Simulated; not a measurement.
# Thickness series of a ZrN/ZnO/HfB2 junction, part 4 of 6

Aim: the conductance of ZrN/ZnO/HfB2 junctions as the barrier thickens. The lower electrode is ZrN rock salt(111), the upper one HfB2 AlB2(0001); the barrier is ZnO wurtzite(0001) (whole bilayers). In the first transport cell, after relaxation, the nearest pair of electrode and barrier is Zr–O at 2.08 Å, along the normal, at the lower face and B–Zn at 2.78 Å, at a slant, at the upper one. All share a net of side 3.271 Å, which strains the lower electrode by +0.6 %, the upper one by +3.8 % and the barrier by -0.6 %, against typed lattice constants near PBE's. The first steps treat the bulk electrodes alone.

PBE DFT, plane waves, PAW files (the session's first sound run).

So far, transmission at the Fermi level (a spin, zone mean): step 5 (transmission over a wide range of energy) 0.0299. Also channels of the lower lead: step 5 1.38.

## (6) Conductance on a fine mesh, atomic planes in the barrier 4, gap between the electrodes 7.58 Å

Level of this step: PBE DFT, plane waves, PAW files; ballistic transmission by layer matching between semi-infinite leads.

System of this step: ZrN/ZnO/HfB2. The cell holds 42 atoms: 8 Zr, 7 N, 2 O, 2 Zn, 16 B and 7 Hf. Its edges and angles: a = 3.271 Å, b = 3.271 Å, c = 63.707 Å, α = 90.0°, β = 90.0°, γ = 120.0°. Regions: left electrode, 15 atoms (8 Zr and 7 N); barrier, 4 atoms (2 O and 2 Zn); right electrode, 23 atoms (16 B and 7 Hf). Vacuum lies along c.

The conductance needs T(E) within ten thermal energies of the Fermi level, on steps under 1.5 kT, and a finer mesh (30×30), since the current can rest on few wavevectors.

Input file input.yaml:

```yaml
crystal:
  lattice:
    - [3.271, 0.0, 0.0]
    - [-1.6355, 2.8327690958, 0.0]
    - [0.0, 0.0, 63.7070919327]
  atoms:
    - { symbol: Zr, position: [0.33333333, 0.66666667, 0.1098778768] }
    - { symbol: "N", position: [0.66666667, 0.33333333, 0.1305835855] }
    - { symbol: Zr, position: [0.0, 0.0, 0.1512892942] }
    - { symbol: "N", position: [0.33333333, 0.66666667, 0.1719950028] }
    - { symbol: Zr, position: [0.66666667, 0.33333333, 0.1927007115] }
    - { symbol: "N", position: [0.0, 0.0, 0.2134064202] }
    - { symbol: Zr, position: [0.33333333, 0.66666667, 0.2341121289] }
    - { symbol: "N", position: [0.66666667, 0.33333333, 0.2548178375] }
    - { symbol: Zr, position: [0.0, 0.0, 0.2755235462] }
    - { symbol: "N", position: [0.33333333, 0.66666667, 0.2962292549] }
    - { symbol: Zr, position: [0.66666667, 0.33333333, 0.3169349635] }
    - { symbol: "N", position: [0.0, 0.0, 0.3376406722] }
    - { symbol: Zr, position: [0.33333333, 0.66666667, 0.3583463809] }
    - { symbol: "N", position: [0.66666667, 0.33333333, 0.3790520896] }
    - { symbol: Zr, position: [0.0, 0.0, 0.3967954261] }
    - { symbol: O, position: [0.0, 0.0, 0.4294305672] }
    - { symbol: Zn, position: [0.33333333, 0.66666667, 0.440747685] }
    - { symbol: O, position: [0.33333333, 0.66666667, 0.4711520702] }
    - { symbol: Zn, position: [0.0, 0.0, 0.4836756732] }
    - { symbol: B, position: [0.33333333, 0.66666667, 0.5159779049] }
    - { symbol: B, position: [0.66666667, 0.33333333, 0.5157281068] }
    - { symbol: Hf, position: [0.0, 0.0, 0.5418067267] }
    - { symbol: B, position: [0.33333333, 0.66666667, 0.5686002187] }
    - { symbol: B, position: [0.66666667, 0.33333333, 0.5686002187] }
    - { symbol: Hf, position: [0.0, 0.0, 0.5953937108] }
    - { symbol: B, position: [0.33333333, 0.66666667, 0.6221872028] }
    - { symbol: B, position: [0.66666667, 0.33333333, 0.6221872028] }
    - { symbol: Hf, position: [0.0, 0.0, 0.6489806948] }
    - { symbol: B, position: [0.33333333, 0.66666667, 0.6757741869] }
    - { symbol: B, position: [0.66666667, 0.33333333, 0.6757741869] }
    - { symbol: Hf, position: [0.0, 0.0, 0.7025676789] }
    - { symbol: B, position: [0.33333333, 0.66666667, 0.729361171] }
    - { symbol: B, position: [0.66666667, 0.33333333, 0.729361171] }
    - { symbol: Hf, position: [0.0, 0.0, 0.756154663] }
    - { symbol: B, position: [0.33333333, 0.66666667, 0.782948155] }
    - { symbol: B, position: [0.66666667, 0.33333333, 0.782948155] }
    - { symbol: Hf, position: [0.0, 0.0, 0.8097416471] }
    - { symbol: B, position: [0.33333333, 0.66666667, 0.8365351391] }
    - { symbol: B, position: [0.66666667, 0.33333333, 0.8365351391] }
    - { symbol: Hf, position: [0.0, 0.0, 0.8633286311] }
    - { symbol: B, position: [0.33333333, 0.66666667, 0.8901221232] }
    - { symbol: B, position: [0.66666667, 0.33333333, 0.8901221232] }
kpoints:
  mp_grid: { grid: [12, 12, 1] }
scf:
  occupations: { method: fermi_dirac, width: 0.1 }
  max_iter: 150
hamiltonian:
  xc: pbe
output:
  transmission:
    kmesh: [30, 30]
    e_range: [-0.26, 0.27]
    de: 0.0375
    leads: [[6, 8], [30, 33]]
```

On the command line:

```console
$ dft run input.yaml --threads 4 --pin off --max-ram 10240MiB --backend cpu --events-out ev --progress --plain --runs-dir out
```

Numbers of over 12 decimals in the logs are rounded to 6 here.

What it wrote:

```text
[...]
Crystal: 42 atoms, lattice volume = 590.309 Å³
Basis set: ecut = 420 eV, 11757 PW (Γ)
Bands: 241, of which v1, the nominal top of the filled ones, is band 199 counted from 1 (198 counted from 0)
Symmetry: 6 space group operations
[...]
k-points: 19 of 144 (time reversal used)
[...]
SCF iter   1: F=—  HF=-156517.646145 eV  |F-HF|=—  |Δ(HF+E_count)|=         —  Δρ=1.06e-2  dr2=7.61e1  ethr=1.77e-3  ⟨swp⟩=8.1  Hψ=20611  notcnv=0  defer=64
[...]
SCF iter  12: F=-156517.106665 eV  HF=-156517.106665 eV  |F-HF|=7.10e-9  |Δ(HF+E_count)|=   2.74e-9  Δρ=8.64e-7  dr2=1.05e-8  ethr=2.52e-11  ⟨swp⟩=17.9  Hψ=18035  notcnv=0
SCF 1 converged in 12 iterations: F = -156517.106665 eV  dr2 = 1.05e-8
[...]
transmission: 414 of 4095 steps passed
transmission: 819 of 4095 steps passed
[...]
transmission: 4095 of 4095 steps passed
SCF converged after 12 iterations
Free energy (F): -156517.106665 eV
[...]
Internal energy: -156516.731282 eV  (E = F + TS)
E sigma→0 (E₀):  -156516.918974 eV
Entropy (-TS):   -0.375382 eV (-8.938 meV/atom)
Fermi energy:    12.735654 eV
[...]
--- Band table (eV; the first three rows and the last of 19) ---
  k-point 0: bands = [... 195 lower, 12.6039, 12.6585, 12.6585, 12.6846, 12.8051, 12.9657, 12.9674, 12.9674, ... 38 higher]
  k-point 1: bands = [... 195 lower, 12.6094, 12.7640, 12.7876, 12.8847, 12.9118, 12.9886, 13.1391, 13.1908, ... 38 higher]
  k-point 2: bands = [... 195 lower, 12.1678, 12.3958, 12.7469, 12.8582, 12.9889, 13.0985, 13.2056, 13.2309, ... 38 higher]
  k-point 18: bands = [... 195 lower, 12.6896, 12.8985, 13.1062, 13.1062, 13.2442, 13.3316, 13.4132, 13.5347, ... 38 higher]
--- Transmission ---
  basis      : 85 plane waves across, 45 finite elements along
  points     : 91, standing for a mesh of 30 x 30
  filling    : by the input's occupations and mesh, since the crystals that have channels conduct as metals do. If one of these is a semiconductor, that mesh has misplaced its level
[...]
filled         : 3.4 meV under the level at which it is neutral
    channels       : 1.393333e0 a spin
    conductance    : 1.1506e15 S/m² at 300 K; may be off by some 0.0 % by where its bands' edges are placed, 2.4 % from the k-mesh, 0.1 % from the distance to neutral
    slowest decay  : 0.2926 /Å at (0.3333, 0.3333)
  crystal 1  : B2Hf1, at the sites [30, 33], period 3.4139 Å, over 23.90 Å; its Hamiltonian steps by up to 43.3 meV: too much for a lead, lay more layers or, if its atoms are ordered, name the step of that order
[...]
filled         : 109.4 meV under the level at which it is neutral
    channels       : 2.766667e-1 a spin
[...]
slowest decay  : 0.0309 /Å at (0.3333, 0.1667)
  junction   : crystal 0 to crystal 1, 17.40 to 42.90 Å
    transmission   : 1.338453e-2 a spin
    conductance    : 1.1833e13 S/m² at 300 K (1.5029e13 on every other point, 1.1891e13 on every other energy)
    error estimate : 0.5 % from the energy spacing and 0.9 % from band edges of the leads and from resonances (wavevectors taken as independent; lower de), 27.4 % from the k-mesh, 46.1 % from the steps of its leads' Hamiltonians or their offsets (lay more layers), 19.8 % from the distance to neutral
    resistance     : 8.1836e-2 Ω µm² beyond half of each lead's own
```

It took 4.1 min on 4 threads of Arm Neoverse V2, shared host; peak memory 4.2 GiB.

Numbers from this step:

| Quantity | Value |
| --- | --- |
| free energy | -156517.1067 eV |
| Fermi energy | 12.74 eV |
| transmission at the Fermi level (a spin, zone mean) | 0.01338 |
| channels of the lower lead | 1.393 |
| channels of the upper lead | 0.2767 |
| potential step in the lower lead | 31.4 meV |
| ballistic conductance of the lower lead | 1.15e15 S/m² |
| potential step in the upper lead | 43.3 meV |
| ballistic conductance of the upper lead | 2.23e14 S/m² |
| junction conductance | 1.18e13 S/m² |
| error estimates by source, in the log's order | 0.5, 0.9, 27.4, 46.1, 19.8 % |
| resistance-area product beyond the leads | 0.08184 Ω um² |

One spin. Transmission, zone mean against energy, zero at the Fermi level:

| energy (eV) | transmission, zone mean |
| --- | --- |
| -0.260 | 0.0109 |
| -0.223 | 0.0122 |
| -0.185 | 0.0154 |
| -0.147 | 0.0147 |
| -0.110 | 0.0145 |
| -0.072 | 0.0158 |
| -0.035 | 0.0115 |
| 0.003 | 0.0134 |
| 0.040 | 0.0152 |
| 0.077 | 0.0168 |
| 0.115 | 0.0173 |
| 0.152 | 0.0172 |
| 0.190 | 0.0182 |
| 0.228 | 0.0213 |
| 0.265 | 0.0194 |

One spin. Table of open channels, zone mean by energy, zero at the Fermi level:

| energy (eV) | lower lead | upper lead |
| --- | --- | --- |
| -0.260 | 1.24 | 0.188 |
| -0.223 | 1.27 | 0.161 |
| -0.185 | 1.27 | 0.163 |
| -0.147 | 1.29 | 0.197 |
| -0.110 | 1.29 | 0.237 |
| -0.072 | 1.33 | 0.277 |
| -0.035 | 1.34 | 0.223 |
| 0.003 | 1.39 | 0.277 |
| 0.040 | 1.39 | 0.283 |
| 0.077 | 1.42 | 0.297 |
| 0.115 | 1.43 | 0.31 |
| 0.152 | 1.44 | 0.357 |
| 0.190 | 1.47 | 0.437 |
| 0.228 | 1.49 | 0.41 |
| 0.265 | 1.51 | 0.437 |

Transmission over k1 and k2. At 0.0025 eV from the Fermi level.

Values, 12 rows by 16 columns, each cell a mean:
```
0.000 0.000 0.000 0.000 0.001 0.001 0.000 0.000 0.000 0.000 0.001 0.015 0.000 0.010 0.005 0.000
0.000 0.000 0.000 0.000 0.001 0.007 0.000 0.000 0.000 0.000 0.001 0.014 0.000 0.000 0.002 0.013
0.009 0.000 0.000 0.000 0.000 0.001 0.001 0.000 0.000 0.000 0.000 0.009 0.000 0.000 0.000 0.000
0.009 0.002 0.006 0.002 0.000 0.000 0.020 0.000 0.000 0.000 0.004 0.006 0.004 0.016 0.006 0.014
0.000 0.000 0.000 0.001 0.008 0.017 0.061 0.135 0.073 0.032 0.006 0.000 0.000 0.000 0.000 0.000
0.000 0.000 0.000 0.000 0.000 0.004 0.093 0.370 0.355 0.151 0.007 0.000 0.000 0.000 0.000 0.000
0.000 0.000 0.000 0.000 0.000 0.000 0.017 0.141 0.321 0.220 0.045 0.010 0.000 0.000 0.000 0.000
0.001 0.001 0.001 0.000 0.001 0.005 0.011 0.000 0.023 0.054 0.004 0.010 0.002 0.004 0.001 0.000
0.017 0.006 0.010 0.012 0.002 0.003 0.000 0.000 0.000 0.015 0.006 0.000 0.000 0.000 0.004 0.001
0.017 0.001 0.000 0.000 0.007 0.012 0.000 0.000 0.000 0.000 0.004 0.001 0.000 0.000 0.000 0.000
0.001 0.006 0.002 0.000 0.003 0.006 0.000 0.000 0.000 0.000 0.001 0.005 0.000 0.000 0.000 0.000
0.000 0.000 0.008 0.012 0.008 0.013 0.000 0.000 0.000 0.000 0.000 0.009 0.004 0.006 0.000 0.000
```
Columns: k1 (b1) from -0.5 to 0.467; rows upwards: k2 (b2) from -0.5 to 0.467.

G = 1.2e13 S/m² (1/G = 0.0845 Ω µm²). The largest error estimate is 46 %, from the leads' potential steps. In the worse lead the potential repeats within 43 meV, which the program flags as too much for a lead, so G carries that doubt. By hand, Landauer's formula with T at one energy: G = (e²/h) ΣT / A = 3.874e-5 S × 0.0268 / 9.266 Å² = 1.1e13 S/m², with T summed over both spins. The printed value averages T over the Fermi window and is 1.1 times this.

## (7) Conductance on a fine mesh, 46 atoms

System of this step: ZrN/ZnO/HfB2. The cell holds 46 atoms: 8 Zr, 7 N, 4 O, 4 Zn, 16 B and 7 Hf. Its edges and angles: a = 3.271 Å, b = 3.271 Å, c = 69.082 Å, α = 90.0°, β = 90.0°, γ = 120.0°. Regions: left electrode, 15 atoms (8 Zr and 7 N); barrier, 8 atoms (4 O and 4 Zn); right electrode, 23 atoms (16 B and 7 Hf). Vacuum lies along c.

Barrier layers are added or taken out in the middle, and the relaxed faces stay.

Input file input.yaml:

```yaml
crystal:
  lattice:
    - [3.271, 0.0, 0.0]
    - [-1.6355, 2.8327690958, 0.0]
    - [0.0, 0.0, 69.0816250788]
  atoms:
    - { symbol: Zr, position: [0.33333333, 0.66666667, 0.1013294055] }
    - { symbol: "N", position: [0.66666667, 0.33333333, 0.1204242152] }
    - { symbol: Zr, position: [0.0, 0.0, 0.1395190249] }
    - { symbol: "N", position: [0.33333333, 0.66666667, 0.1586138347] }
    - { symbol: Zr, position: [0.66666667, 0.33333333, 0.1777086444] }
    - { symbol: "N", position: [0.0, 0.0, 0.1968034541] }
    - { symbol: Zr, position: [0.33333333, 0.66666667, 0.2158982638] }
    - { symbol: "N", position: [0.66666667, 0.33333333, 0.2349930735] }
    - { symbol: Zr, position: [0.0, 0.0, 0.2540878832] }
    - { symbol: "N", position: [0.33333333, 0.66666667, 0.273182693] }
    - { symbol: Zr, position: [0.66666667, 0.33333333, 0.2922775027] }
    - { symbol: "N", position: [0.0, 0.0, 0.3113723124] }
    - { symbol: Zr, position: [0.33333333, 0.66666667, 0.3304671221] }
    - { symbol: "N", position: [0.66666667, 0.33333333, 0.3495619318] }
    - { symbol: Zr, position: [0.0, 0.0, 0.3659248412] }
    - { symbol: O, position: [0.0, 0.0, 0.3960209765] }
    - { symbol: Zn, position: [0.33333333, 0.66666667, 0.4064576254] }
    - { symbol: O, position: [0.33333333, 0.66666667, 0.434496557] }
    - { symbol: Zn, position: [0.0, 0.0, 0.4452401741] }
    - { symbol: O, position: [0.0, 0.0, 0.4734166697] }
    - { symbol: Zn, position: [0.33333333, 0.66666667, 0.484039466] }
    - { symbol: O, position: [0.33333333, 0.66666667, 0.5122963068] }
    - { symbol: Zn, position: [0.0, 0.0, 0.5238455767] }
    - { symbol: B, position: [0.33333333, 0.66666667, 0.5536347028] }
    - { symbol: B, position: [0.66666667, 0.33333333, 0.5534043389] }
    - { symbol: Hf, position: [0.0, 0.0, 0.5774540487] }
    - { symbol: B, position: [0.33333333, 0.66666667, 0.6021630138] }
    - { symbol: B, position: [0.66666667, 0.33333333, 0.6021630138] }
    - { symbol: Hf, position: [0.0, 0.0, 0.6268719788] }
    - { symbol: B, position: [0.33333333, 0.66666667, 0.6515809439] }
    - { symbol: B, position: [0.66666667, 0.33333333, 0.6515809439] }
    - { symbol: Hf, position: [0.0, 0.0, 0.676289909] }
    - { symbol: B, position: [0.33333333, 0.66666667, 0.700998874] }
    - { symbol: B, position: [0.66666667, 0.33333333, 0.700998874] }
    - { symbol: Hf, position: [0.0, 0.0, 0.7257078391] }
    - { symbol: B, position: [0.33333333, 0.66666667, 0.7504168041] }
    - { symbol: B, position: [0.66666667, 0.33333333, 0.7504168041] }
    - { symbol: Hf, position: [0.0, 0.0, 0.7751257692] }
    - { symbol: B, position: [0.33333333, 0.66666667, 0.7998347343] }
    - { symbol: B, position: [0.66666667, 0.33333333, 0.7998347343] }
    - { symbol: Hf, position: [0.0, 0.0, 0.8245436993] }
    - { symbol: B, position: [0.33333333, 0.66666667, 0.8492526644] }
    - { symbol: B, position: [0.66666667, 0.33333333, 0.8492526644] }
    - { symbol: Hf, position: [0.0, 0.0, 0.8739616294] }
    - { symbol: B, position: [0.33333333, 0.66666667, 0.8986705945] }
    - { symbol: B, position: [0.66666667, 0.33333333, 0.8986705945] }
kpoints:
  mp_grid: { grid: [12, 12, 1] }
scf:
  occupations: { method: fermi_dirac, width: 0.1 }
  max_iter: 150
hamiltonian:
  xc: pbe
output:
  transmission:
    kmesh: [30, 30]
    e_range: [-0.26, 0.27]
    de: 0.0375
    leads: [[6, 8], [34, 37]]
```

What it wrote:

```text
[...]
Crystal: 46 atoms, lattice volume = 640.109 Å³
Basis set: ecut = 420 eV, 12735 PW (Γ)
Bands: 263, of which v1, the nominal top of the filled ones, is band 217 counted from 1 (216 counted from 0)
Symmetry: 6 space group operations
[...]
k-points: 19 of 144 (time reversal used)
[...]
SCF iter   1: F=—  HF=-164291.240087 eV  |F-HF|=—  |Δ(HF+E_count)|=         —  Δρ=9.85e-3  dr2=7.44e1  ethr=1.77e-3  ⟨swp⟩=8.3  Hψ=22713  notcnv=0  defer=73
[...]
SCF iter  12: F=-164290.716604 eV  HF=-164290.716604 eV  |F-HF|=5.71e-8  |Δ(HF+E_count)|=   1.14e-8  Δρ=1.59e-6  dr2=7.35e-8  ethr=2.31e-11  ⟨swp⟩=20.9  Hψ=22115  notcnv=0
SCF 1 converged in 12 iterations: F = -164290.716604 eV  dr2 = 7.35e-8
[...]
transmission: 477 of 4732 steps passed
transmission: 953 of 4732 steps passed
[...]
transmission: 4732 of 4732 steps passed
SCF converged after 12 iterations
Free energy (F): -164290.716604 eV
[...]
Internal energy: -164290.333010 eV  (E = F + TS)
E sigma→0 (E₀):  -164290.524807 eV
Entropy (-TS):   -0.383594 eV (-8.339 meV/atom)
Fermi energy:    12.372462 eV
[...]
--- Band table (eV; the first three rows and the last of 19) ---
  k-point 0: bands = [... 213 lower, 12.2412, 12.2563, 12.2963, 12.2963, 12.3804, 12.5505, 12.6058, 12.6058, ... 42 higher]
  k-point 1: bands = [... 213 lower, 12.2359, 12.3813, 12.4013, 12.4996, 12.5436, 12.6163, 12.6445, 12.8276, ... 42 higher]
  k-point 2: bands = [... 213 lower, 11.8060, 12.0119, 12.4526, 12.4792, 12.6264, 12.7219, 12.8428, 12.8681, ... 42 higher]
  k-point 18: bands = [... 213 lower, 12.3265, 12.5133, 12.7431, 12.7431, 12.8813, 12.9685, 13.0485, 13.1715, ... 42 higher]
--- Transmission ---
  basis      : 85 plane waves across, 52 finite elements along
  points     : 91, standing for a mesh of 30 x 30
[...]
filled         : 3.7 meV under the level at which it is neutral
    channels       : 1.393333e0 a spin
[...]
slowest decay  : 0.2927 /Å at (0.3333, 0.3333)
[...]
filled         : 110.3 meV under the level at which it is neutral
    channels       : 2.766667e-1 a spin
[...]
slowest decay  : 0.0312 /Å at (0.3333, 0.1667)
  junction   : crystal 0 to crystal 1, 17.40 to 48.58 Å
    transmission   : 2.195024e-2 a spin
[...]
resistance     : 5.1724e-2 Ω µm² beyond half of each lead's own
```

It took 5 min on 4 threads; peak memory 4.8 GiB; 19 min of CPU time.

This step gave:

* free energy: -164290.7166 eV
* Fermi energy: 12.37 eV
* transmission at the Fermi level (a spin, zone mean): 0.02195
* potential step in the lower lead: 31 meV
* potential step in the upper lead: 69.2 meV
* junction conductance: 1.84e13 S/m²
* error estimates by source, in the log's order: 0.7, 0.7, 14.8, 52.9, 33.7 %
* resistance-area product beyond the leads: 0.05172 Ω um²

One spin. Table of transmission, zone mean by energy, zero at the Fermi level:

| energy (eV) | transmission, zone mean |
| --- | --- |
| -0.260 | 0.00507 |
| -0.223 | 0.00769 |
| -0.185 | 0.0118 |
| -0.147 | 0.0133 |
| -0.110 | 0.0211 |
| -0.072 | 0.0174 |
| -0.035 | 0.0171 |
| 0.003 | 0.0220 |
| 0.040 | 0.0269 |
| 0.077 | 0.0304 |
| 0.115 | 0.0308 |
| 0.152 | 0.0288 |
| 0.190 | 0.0284 |
| 0.228 | 0.0294 |
| 0.265 | 0.0320 |

One spin. Table of open channels, zone mean by energy, zero at the Fermi level:

| energy (eV) | lower lead | upper lead |
| --- | --- | --- |
| -0.260 | 1.24 | 0.188 |
| -0.223 | 1.27 | 0.161 |
| -0.185 | 1.27 | 0.163 |
| -0.147 | 1.29 | 0.197 |
| -0.110 | 1.29 | 0.237 |
| -0.072 | 1.33 | 0.237 |
| -0.035 | 1.34 | 0.223 |
| 0.003 | 1.39 | 0.277 |
| 0.040 | 1.39 | 0.283 |
| 0.077 | 1.42 | 0.297 |
| 0.115 | 1.43 | 0.31 |
| 0.152 | 1.44 | 0.357 |
| 0.190 | 1.47 | 0.437 |
| 0.228 | 1.49 | 0.41 |
| 0.265 | 1.51 | 0.437 |

Transmission over k1 and k2. At 0.0025 eV from the Fermi level; zeros and values more than six decades under the largest are shown at that floor.

log10 of the mean of each cell; the least values stand at a floor. Values, 12 rows by 16 columns:
```
-6.0 -6.0 -6.0 -6.0 -6.0 -6.0 -6.0 -6.0 -6.0 -6.0 -5.5 -4.6 -6.0 -4.8 -4.9 -6.0
-6.0 -6.0 -6.0 -6.0 -5.9 -4.7 -6.0 -6.0 -6.0 -6.0 -5.8 -4.6 -6.0 -6.0 -5.3 -4.6
-5.4 -6.0 -6.0 -6.0 -6.0 -4.6 -4.4 -6.0 -6.0 -6.0 -6.0 -5.4 -6.0 -6.0 -6.0 -6.0
-5.4 -6.0 -4.8 -4.7 -6.0 -6.0 -2.6 -6.0 -6.0 -6.0 -4.6 -4.9 -5.8 -4.8 -4.7 -4.6
-6.0 -6.0 -6.0 -4.5 -3.0 -2.5 -1.0 -0.6 -0.8 -1.9 -3.2 -5.3 -6.0 -6.0 -6.0 -6.0
-6.0 -6.0 -6.0 -6.0 -6.0 -2.8 -0.7 -0.1 -0.1 -0.5 -2.0 -6.0 -6.0 -6.0 -6.0 -6.0
-6.0 -6.0 -6.0 -6.0 -6.0 -6.0 -2.0 -0.6 -0.2 -0.3 -1.3 -2.9 -6.0 -6.0 -6.0 -6.0
-6.0 -5.4 -5.7 -6.0 -6.0 -4.4 -2.9 -6.0 -1.3 -1.2 -2.3 -2.9 -4.3 -4.5 -5.7 -6.0
-4.8 -4.8 -4.7 -5.1 -5.9 -5.5 -6.0 -6.0 -6.0 -2.7 -3.2 -6.0 -6.0 -6.0 -5.5 -6.0
-4.8 -5.8 -6.0 -6.0 -5.2 -5.0 -6.0 -6.0 -6.0 -6.0 -4.3 -5.0 -6.0 -6.0 -6.0 -6.0
-6.0 -4.8 -5.2 -6.0 -5.1 -4.8 -6.0 -6.0 -6.0 -6.0 -5.8 -5.3 -6.0 -6.0 -6.0 -6.0
-6.0 -6.0 -4.9 -5.1 -5.1 -4.8 -6.0 -6.0 -6.0 -6.0 -6.0 -5.4 -5.8 -5.6 -6.0 -6.0
```
Columns: k1 (b1) from -0.5 to 0.467; rows upwards: k2 (b2) from -0.5 to 0.467.

G = 1.8e13 S/m² (1/G = 0.0544 Ω µm²), 1.6 times the step before of this kind. The largest error estimate is 53 %, from the leads' potential steps. In the worse lead the potential repeats within 69 meV, which the program flags as too much for a lead, so G carries that doubt.

[end of part 4 of 6]

[Logs are printed without paths, hosts, clocks, repeated set-up lines and the standing remarks that a program may print on its own settings, such as how far it seeks lower states.]

[Hosts, paths, dates, database ids (printed as entryN), source tags and the programs' standing remarks are cut or masked in the printed files.]
